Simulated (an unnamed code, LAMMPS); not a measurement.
# Mg2+ triflate in dimethyl carbonate and dimethoxyethane at 300 K (230 atoms): a short ab initio trajectory, part 3 of 3

Wanted: a short trajectory of Mg2+ triflate in dimethyl carbonate and dimethoxyethane at 300 K (230 atoms) with its pair distributions.

unnamed code; Kohn-Sham DFT, PBE+D3(BJ), PAW (set soft_2), plane waves.

The cell: 53 C, 47 O, 112 H, 4 S, 12 F and 2 Mg. The network of contacts between molecules at the start is that of the classical potential that made the cell. The density was typed from a rule of thumb and may lie off the real one at this temperature. Sampling is at Γ alone, for a cell whose shortest periodic width is 14 Å.

So far. Step 4 (Dynamics at 300 K): Over the second half of 50 fs the temperature averages 342 K with swings of 12 K r.m.s. The conserved energy stays within 0.082 meV/atom, peak to peak. From first frame to last H has the largest mean square displacement, 0.27 Å² at the end; the farthest move is 1.29 Å. The run spans 0.05 ps, too short for its means to be equilibrium values.

## Step 6: Single point at the last frame

The last frame is solved once more, with the analyses that the dynamics left out.

Input file input.yaml:

```yaml
crystal:
  lattice:
    - [13.94215, 0.0, 0.0]
    - [0.0, 13.94215, 0.0]
    - [0.0, 0.0, 13.94215]
  atoms:
    - { symbol: C, position: [0.00756, 0.02921, 0.61251] }
    - { symbol: O, position: [0.10795, 0.02535, 0.64622] }
    - { symbol: C, position: [0.14896, 0.93449, 0.64541] }
    - { symbol: C, position: [0.1787, 0.88786, 0.54746] }
    - { symbol: O, position: [0.23085, 0.80151, 0.55743] }
    - { symbol: C, position: [0.17074, 0.72844, 0.59918] }
    - { symbol: H, position: [0.96655, 0.99753, 0.67302] }
    - { symbol: H, position: [0.99446, 0.10873, 0.61425] }
    - { symbol: H, position: [0.98144, 0.99819, 0.54034] }
    - { symbol: H, position: [0.21347, 0.93632, 0.697] }
    - { symbol: H, position: [0.09482, 0.88774, 0.68522] }
    - { symbol: H, position: [0.12188, 0.87479, 0.49671] }
    - { symbol: H, position: [0.2247, 0.94151, 0.5018] }
    - { symbol: H, position: [0.16387, 0.73118, 0.68123] }
    - { symbol: H, position: [0.102, 0.72603, 0.56293] }
    - { symbol: H, position: [0.20653, 0.66151, 0.58416] }
    - { symbol: C, position: [0.33648, 0.64761, 0.18762] }
    - { symbol: O, position: [0.29955, 0.6534, 0.28458] }
    - { symbol: C, position: [0.24502, 0.73522, 0.30182] }
    - { symbol: C, position: [0.28683, 0.83084, 0.30214] }
    - { symbol: O, position: [0.29423, 0.86638, 0.20696] }
    - { symbol: C, position: [0.35478, 0.94585, 0.19223] }
    - { symbol: H, position: [0.27961, 0.64263, 0.13238] }
    - { symbol: H, position: [0.38228, 0.71146, 0.1659] }
    - { symbol: H, position: [0.38324, 0.58304, 0.18376] }
    - { symbol: H, position: [0.17896, 0.73531, 0.26008] }
    - { symbol: H, position: [0.21283, 0.72765, 0.37682] }
    - { symbol: H, position: [0.24198, 0.87566, 0.34607] }
    - { symbol: H, position: [0.36036, 0.831, 0.33476] }
    - { symbol: H, position: [0.37099, 0.95271, 0.11788] }
    - { symbol: H, position: [0.32702, 0.01679, 0.2199] }
    - { symbol: H, position: [0.42392, 0.93424, 0.23114] }
    [... 192 atom lines left out ...]
    - { symbol: C, position: [0.41084, 0.07918, 0.42135] }
    - { symbol: F, position: [0.43068, 0.11172, 0.50679] }
    - { symbol: F, position: [0.47804, 0.01157, 0.39657] }
    - { symbol: F, position: [0.32157, 0.04278, 0.41863] }
    - { symbol: Mg, position: [0.26634, 0.32034, 0.86385] }
    - { symbol: Mg, position: [0.65522, 0.24808, 0.31645] }
kpoints:
  mp_grid: { grid: [1, 1, 1] }
hamiltonian:
  xc: pbe
  dispersion: d3bj
scf:
  occupations: { method: fixed }
output:
  forces: true
  stress: true
  populations: true
  dos:
    method: { smearing: { sigma: 0.1 } }
    de: 0.1
    projected: { site_lists: { C: [C], F: [F], H: [H], Mg: [Mg], O: [O] } }
  eigenvalues: true
  write_density: true
  write_potential: true
  volumetric_format: npy
  elf: true
```

Run with:

```
$ dft run input.yaml --threads 4 --pin off --max-ram 8192MiB --backend cpu --events-out ev --progress --plain --runs-dir out
```

Numbers of over 12 decimals in the logs are rounded to 6 here.

Output:

```text
[...]
Crystal: 230 atoms, lattice volume = 2710.125 Å³
Basis set: ecut = 420 eV, 52923 PW (Γ), exchange–correlation on 192×192×192 points (8 copies of the dense FFT grid, shifted against one another)
Bands: 597, of which v1, the nominal top of the filled ones, is band 367 counted from 1 (366 counted from 0)
Symmetry: 1 space group operations
[...]
k-points: 1
[...]
SCF iter   1: F=—  HF=-58891.904619 eV  |F-HF|=—  |Δ(HF+E_count)|=         —  Δρ=5.03e-3  dr2=9.11e-1  ethr=1.77e-3  ⟨swp⟩=4.0  Hψ=2234  notcnv=0  defer=226
[...]
SCF iter  11: F=-58891.658717 eV  HF=-58891.658717 eV  |F-HF|=1.95e-8  |Δ(HF+E_count)|=   1.51e-8  Δρ=1.14e-6  dr2=3.57e-8  ethr=1.36e-11  ⟨swp⟩=22.0  Hψ=5800  notcnv=0
SCF 1 converged in 11 iterations: F = -58891.658717 eV  dr2 = 3.57e-8
[...]
WARN: The input density's exchange-correlation potential varies sharply where the density is thin. Do not read a vacuum level from v_tot or v_xc, or from such a field of the output density. On a cell that repeats whose density bears no net charge and no dipole along the vacuum's axis use v_es (v_loc + v_h of the components); [...]
SCF converged after 11 iterations
Free energy (F): -58891.658717 eV
[...]
Internal energy: -58891.658717 eV  (E = F + TS)
E sigma→0 (E₀):  -58891.658717 eV
Fermi energy:    -0.447643 eV
[...]
--- Forces (eV/Å), atoms counted from 1 ---
  atom   1  C      0.02827656     0.75464875     0.70044374
  atom   2  O     -0.52075278     0.88364305    -1.76679775
  atom   3  C      0.10359748    -1.74333204     1.55789565
  atom   4  C      1.41147381     2.05579691    -0.68227986
  atom   5  O     -0.17741279    -0.04454068     0.72520667
  atom   6  C      0.65262035     0.04880245     0.97541951
  atom   7  H     -0.26109860    -0.06040369    -0.49948135
  atom   8  H     -0.18182007    -0.85626215    -0.28715024
  atom   9  H      1.12745688     0.40627108     1.22928201
  atom  10  H     -0.79985088     0.05477027    -1.13954197
  atom  11  H      0.70491341    -0.03517077    -0.65866767
  atom  12  H     -1.31259136    -0.13320408    -0.03714990
  atom  13  H     -0.56238426    -1.10722463     1.45816753
  atom  14  H     -0.03152025     0.31223243    -1.29896109
[...]
atom 229  Mg     0.35794970    -0.04870179     0.02853769
  atom 230  Mg     0.29544002     0.35016084     0.38638082
  max |Σ_I F_I| component: 1.33e-4 eV/Å
--- Stress (GPa, compression-positive) ---
       -1.115543       0.124468      -0.137177
        0.124468      -0.954668      -0.290799
       -0.137177      -0.290799      -1.117744
  P = ⅓ Tr σ = -1.0627 GPa (-10.627 kbar)
--- Band table (eV) ---
[...]
--- Löwdin populations: 230 sites ---
  site symbol       q [e]
     0      C      4.2221
     1      O      6.3441
     2      C      4.0519
[...]
229     Mg      8.3819
  spilling = 0.014112 (of n_electrons = 734.000000)
```

The job ended after 83 s (4 threads of Arm Neoverse V1, shared host; peak memory 4.2 GiB).

The program notes that the exchange-correlation potential is rough where the density is thin.

The run gave:

```
free energy                                      : -58891.6587 eV
free energy per atom                             : -256.0507 eV/atom
SCF cycles                                       : 11
pressure                                         : -1.063 GPa
r.m.s. force component                           : 0.8452 eV/Å
longest force                                    : 4.067 eV/Å
Fermi energy                                     : -0.4476 eV
gap (highest filled to lowest empty level) : 4.245 eV
spilling of the projection                       : 0.01411
```

Neighbours are counted within 1.34 Å (H-C), 1.85 Å (C-C), 1.73 Å (C-O), 1.62 Å (C-F), 2.21 Å (C-S), 1.98 Å (O-S), 2.68 Å (O-Mg).

Length of the force by element and coordination:

| element | coordination | atoms | mean length of the force (eV/Å) | spread | least | most |
| --- | --- | --- | --- | --- | --- | --- |
| C | all | 53 | 1.91 | 0.813 | 0.477 | 4.03 |
| C | 3 | 7 | 1.63 | 0.812 | 0.477 | 3.22 |
| C | 4 | 46 | 1.95 | 0.806 | 0.593 | 4.03 |
| F | all | 12 | 1.10 | 0.59 | 0.331 | 2.21 |
| H | all | 112 | 0.926 | 0.409 | 0.221 | 2.18 |
| Mg | all | 2 | 0.481 | 0.118 | 0.362 | 0.599 |
| O | all | 47 | 1.36 | 0.746 | 0.358 | 4.07 |
| O | 1 | 14 | 1.36 | 0.571 | 0.605 | 2.24 |
| O | 2 | 26 | 1.47 | 0.839 | 0.359 | 4.07 |
| O | 3 | 7 | 0.946 | 0.505 | 0.358 | 1.88 |
| S | all | 4 | 2.11 | 0.425 | 1.42 | 2.55 |

Löwdin charges by element and coordination (they lack the spilled electrons, 0.045 e an atom on average):

| element | coordination | atoms | mean charge (e) | spread | least | most |
| --- | --- | --- | --- | --- | --- | --- |
| C | all | 53 | 0.0123 | 0.361 | -0.250 | 0.745 |
| C | 3 | 7 | 0.719 | 0.0136 | 0.699 | 0.745 |
| C | 4 | 46 | -0.0953 | 0.249 | -0.250 | 0.684 |
| F | all | 12 | -0.21 | 0.0166 | -0.238 | -0.183 |
| H | all | 112 | 0.194 | 0.021 | 0.143 | 0.236 |
| Mg | all | 2 | 1.62 | 5.0e-4 | 1.62 | 1.62 |
| O | all | 47 | -0.463 | 0.207 | -0.887 | -0.245 |
| O | 1 | 14 | -0.624 | 0.160 | -0.790 | -0.41 |
| O | 2 | 26 | -0.395 | 0.209 | -0.887 | -0.245 |
| O | 3 | 7 | -0.395 | 0.023 | -0.437 | -0.364 |
| S | all | 4 | 2.25 | 0.023 | 2.21 | 2.27 |

Density of states as counts of states in windows of 1 eV (from the Fermi level), total and the larger projections:

| from (eV) | to (eV) | total | O p | C p | H s | F p | C s |
| --- | --- | --- | --- | --- | --- | --- | --- |
| -14 | -13 | 24.3 | 5.7 | 1.6 | 3.6 | 1.5 | 9.7 |
| -13 | -12 | 17.8 | 3.0 | 0.9 | 3.5 | 1.4 | 7.1 |
| -12 | -11 | 25.8 | 3.7 | 2.1 | 7.4 | 0.0 | 10.7 |
| -11 | -10 | 15.9 | 1.1 | 3.0 | 2.4 | 3.0 | 2.7 |
| -10 | -9 | 30.9 | 2.6 | 6.2 | 3.8 | 11.1 | 3.5 |
| -9 | -8 | 22.2 | 7.1 | 5.0 | 3.0 | 1.0 | 2.2 |
| -8 | -7 | 44.0 | 16.6 | 17.9 | 5.1 | 0.6 | 0.7 |
| -7 | -6 | 72.4 | 24.5 | 21.1 | 7.2 | 12.7 | 0.7 |
| -6 | -5 | 89.8 | 24.0 | 26.9 | 12.9 | 19.1 | 0.6 |
| -5 | -4 | 57.8 | 9.8 | 23.5 | 11.5 | 11.1 | 0.2 |
| -4 | -3 | 62.1 | 23.1 | 21.2 | 14.0 | 0.3 | 0.2 |
| -3 | -2 | 53.1 | 36.6 | 7.3 | 5.6 | 0.9 | 0.4 |
| -2 | -1 | 59.8 | 46.8 | 4.7 | 5.4 | 0.9 | 0.4 |
| -1 | 0 | 19.1 | 15.0 | 1.2 | 2.6 | 0.0 | 0.1 |
| 0 | 1 | 1.0 | 0.7 | 0.1 | 0.1 | 0.0 | 0.0 |
| 1 | 4 | 0.0 | 0.0 | 0.0 | 0.0 | 0.0 | 0.0 |
| 4 | 5 | 21.0 | 2.5 | 6.2 | 4.0 | 0.1 | 2.0 |

With fixed occupations the program's Fermi level is the highest filled level; weight inside the gap is the broadening of levels at its edges.

Between -26 and -14 eV lie 107 more states.

The stored curve holds about 703 of the 734 electrons; the rest, give or take the few that broadening carries across the Fermi level, lie in deeper levels below its range.

Not all projections were asked for or kept, so they needn't add up to the total.

The levels nearest the highest filled one (over half full), pooled over k-points and spins:

| level less the highest filled one (eV) | occupation |
| --- | --- |
| -0.605 | 2 |
| -0.537 | 2 |
| -0.475 | 2 |
| -0.237 | 2 |
| -0.186 | 2 |
| 0 | 2 |
| 4.24 | 0 |
| 4.31 | 0 |
| 4.35 | 0 |
| 4.43 | 0 |
| 4.66 | 0 |
| 4.71 | 0 |

ELF in the bc plane at fractional x = 0.124, with atoms of H and C and O and S and F within 0.2 Å of it. It is the smooth field of the valence electrons, not physical close to the nuclei.

Ten even steps from '0' (0.0) to '9' (1.0), each cell a mean:
```
9999953445420000001343101232000025520004
9999942655541001111465446775200025620004
4566765531110003555631577787400002210001
0027999820001002555632566786300000000000
0015898400023200122245422442000000000000
0100121001244332100012100000022000243100
4775200001465568830000000003899401798621
7788510000133357640000000004899601799746
7688600010000011000000000002577510367548
5777200254200001331000000025899610256643
0232000143100002542000000026999402687510
0000000000000000000000000003564006999720
0000100002455410000000000000000006999610
0026872025777740011111000000000001454100
0159997014777620035676300000000000000000
1257896113544421159999810000000000000000
4677446656723766437999710000244300000001
6888646755732688611465200001578720000002
2455312688710367510000000000134310000000
0000000233200012100000000000000000000000
0000000002443000001244310000000000000000
0000233259999500004788752000000000000000
0000011247898200004766862000000000000000
5664200012221000001566520000000000000001
```
Columns run along b (13.9 Å), rows up along c (13.9 Å). Atoms in or near the plane, at fractional coordinates: H at (0.87, 0.50), C at (0.14, 0.91), H at (0.13, 0.83), H at (0.07, 0.94), O at (0.21, 0.26), C at (0.28, 0.32), H at (0.49, 0.33), S at (0.52, 0.86), F at (0.51, 0.05).

Valence density in the bc plane at fractional x = 0.124, with atoms of H and C and O and S and F within 0.2 Å of it. It is the smooth field of the valence electrons, not physical close to the nuclei.

Ten steps, logarithmic in the rise over the least value, from '0' (-0.08 × 1e0 e/Å³) to '9' (8.34 × 1e0 e/Å³), each cell a mean:
```
1245444444321111122344322221111111111111
2256666554321112223455445542111111111111
1234566543210012345554667863211111111111
1123565321221012345554566653211111111111
1112343222233322223344433322111111111111
1111111122455432222222221111111111111111
3432111123466543221111111111222211234433
7874211122344433221111111112333222356655
8985311122222222211111111122444322345666
4543211122211111211111111123565422344444
2221111111111111111111111123465322455422
1111111111111111111111111112232223565321
1111111112222211111111111111111112343211
1111221123465421111111111111111111122111
1123443223577532223322111111111111111111
1234664334676543345653211111111111111111
2346665677766665444553211111122111111111
2345655799754566432222111111222211111111
1222323576432333211111111111111111111111
1111111233211111111111111111111111111111
1111111122222111111222211111111111111111
1111112233542211113577531111111111111111
1111112233442111123799732111111111111111
1122222233322111123577531111111111111111
```
Columns run along b (13.9 Å), rows up along c (13.9 Å). Atoms in or near the plane, at fractional coordinates: H at (0.87, 0.50), C at (0.14, 0.91), H at (0.13, 0.83), H at (0.07, 0.94), O at (0.21, 0.26), C at (0.28, 0.32), H at (0.49, 0.33), S at (0.52, 0.86), F at (0.51, 0.05).

Mean Löwdin charges: C +0.01, F -0.21, H +0.19, Mg +1.62, O -0.46, S +2.25 e (they miss 1.4 % of the electrons, so they add up to more than the cell's charge).

Local excerpt of 13 atoms (numbers count through the whole input) about O189, which bears the longest force; x, y, z are measured from there.

| atom | x | y | z | distance (Å) | bonds | Löwdin charge (e) | Fx | Fy | Fz (eV/Å) |
| --- | --- | --- | --- | --- | --- | --- | --- | --- | --- |
| O189 | 0.00 | 0.00 | 0.00 | 0.00 | 2 | -0.25 | -2.24 | 1.78 | -2.89 |
| C187 | 0.72 | -0.85 | 0.61 | 1.27 | 3 | 0.72 | 1.39 | -0.83 | 1.13 |
| C190 | 0.20 | 0.06 | -1.47 | 1.48 | 4 | -0.23 | -1.11 | -0.88 | -0.17 |
| H194 | 0.71 | 0.99 | -1.60 | 2.01 | 1 | 0.23 | 0.28 | 0.89 | -0.50 |
| H195 | -0.86 | 0.08 | -1.88 | 2.07 | 1 | 0.20 | 1.27 | 0.00 | 0.28 |
| O186 | 0.29 | -0.87 | 1.87 | 2.08 | 2 | -0.29 | 1.51 | -1.46 | 1.82 |
| O188 | 1.65 | -1.43 | 0.10 | 2.19 | 1 | -0.48 | 1.08 | -1.31 | 0.23 |
| H196 | 0.84 | -0.76 | -1.92 | 2.23 | 1 | 0.19 | -0.91 | 0.75 | 0.97 |
| H172 | -0.77 | 1.93 | 1.63 | 2.64 | 1 | 0.22 | 0.38 | -0.23 | 0.11 |
| H39 | -2.07 | -2.07 | 1.06 | 3.11 | 1 | 0.22 | 0.92 | 0.23 | 0.15 |
| C185 | 1.28 | -1.60 | 2.82 | 3.49 | 4 | -0.24 | -1.53 | 3.17 | 0.15 |
| C166 | -0.46 | 2.84 | 2.15 | 3.59 | 4 | -0.25 | -1.44 | 0.41 | -0.24 |
| H193 | 2.20 | -0.98 | 2.87 | 3.75 | 1 | 0.21 | -0.14 | -1.00 | -0.69 |

The column of bonds counts only the pairs H-C within 1.34 Å, C-C within 1.85 Å, C-O within 1.73 Å, C-F within 1.62 Å, C-S within 2.21 Å, O-S within 1.98 Å, O-Mg within 2.68 Å; other neighbours, such as metal atoms beside each other in a compound, aren't counted, and periodic images can show an atom twice.

## Step 7: Results

```
mean temperature, second half                                : 342.1 K
temperature swing, second half                               : 12.06 K
slope of the conserved energy against time, by least squares : 0.0162 meV/atom/ps
free energy per atom                                         : -256.0507 eV/atom
pressure                                                     : -1.063 GPa
r.m.s. force component                                       : 0.8452 eV/Å
gap (highest filled to lowest empty level)             : 4.245 eV
wall time of the 3 DFT runs                                  : 42 min
```

What this shows: Over the second half of 50 fs the temperature averages 342 K with swings of 12 K r.m.s. The conserved energy stays within 0.082 meV/atom, peak to peak. The run spans 0.05 ps, too short for its means to be equilibrium values. The highest filled and lowest empty levels differ by 4.24 eV (at Γ alone); a semilocal functional tends to put such gaps too low. In a disordered cell it changes from sample to sample and from frame to frame.

**Limits.** The pressure of a single frame lacks the kinetic term, about 0.40 GPa here.

[Logs are printed without paths, hosts, clocks, repeated set-up lines and the standing remarks that a program may print on its own settings, such as how far it seeks lower states.]

[Hosts, paths, dates, database ids (printed as entryN), source tags and the programs' standing remarks are cut or masked in the printed files.]
